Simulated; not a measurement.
Records of electronic-structure calculations.

```
! title: 1T-SiSTe monolayer in a perpendicular field
! method: plane-wave DFT, LDA, built-in PAW (and 4 further levels or steps)
! program: unnamed code
! settings of one run: cutoff 420 eV, 18×18×1 k-mesh, smearing width 0.02585 eV, 1 layers, stack 1T-SiSTe monolayer
! cost: 9 runs, 4.3 min in all on 2 threads of Arm Neoverse V1, shared host (the runs of this entry)
! notes: The program’s warnings: xc potential rough in thin density. There is no gap over 0.03 eV, with or without the field. The field series itself is without spin-orbit coupling.
! gap without field: none
! work function, upper face: 5.13 eV
! step between the vacuum levels: 0.637 eV
! equivalent conductor thickness, atoms held: 5.35 Å
! largest split over 2k that stays linear in k at -0.2 V/Å: 0.806 eV Å
CELL_PARAMETERS angstrom
3.45911 0.00000 0.00000
-1.72955 2.99568 0.00000
0.00000 0.00000 20.98827
ATOMIC_POSITIONS crystal
Te 0.66667 0.33333 0.42881
Si 0.00000 0.00000 0.51261
S 0.33333 0.66667 0.57119
```

[Logs are printed without paths, hosts, clocks, repeated set-up lines and the standing remarks that a program may print on its own settings, such as how far it seeks lower states.]

[Hosts, paths, dates, database ids (printed as entryN), source tags and the programs' standing remarks are cut or masked in the printed files.]

[Maps of the electrostatic potential energy from the program leave out the sawtooth potential of an applied field or a dipole correction, so their vacuum need not be flat; planar profiles and work functions include it.]
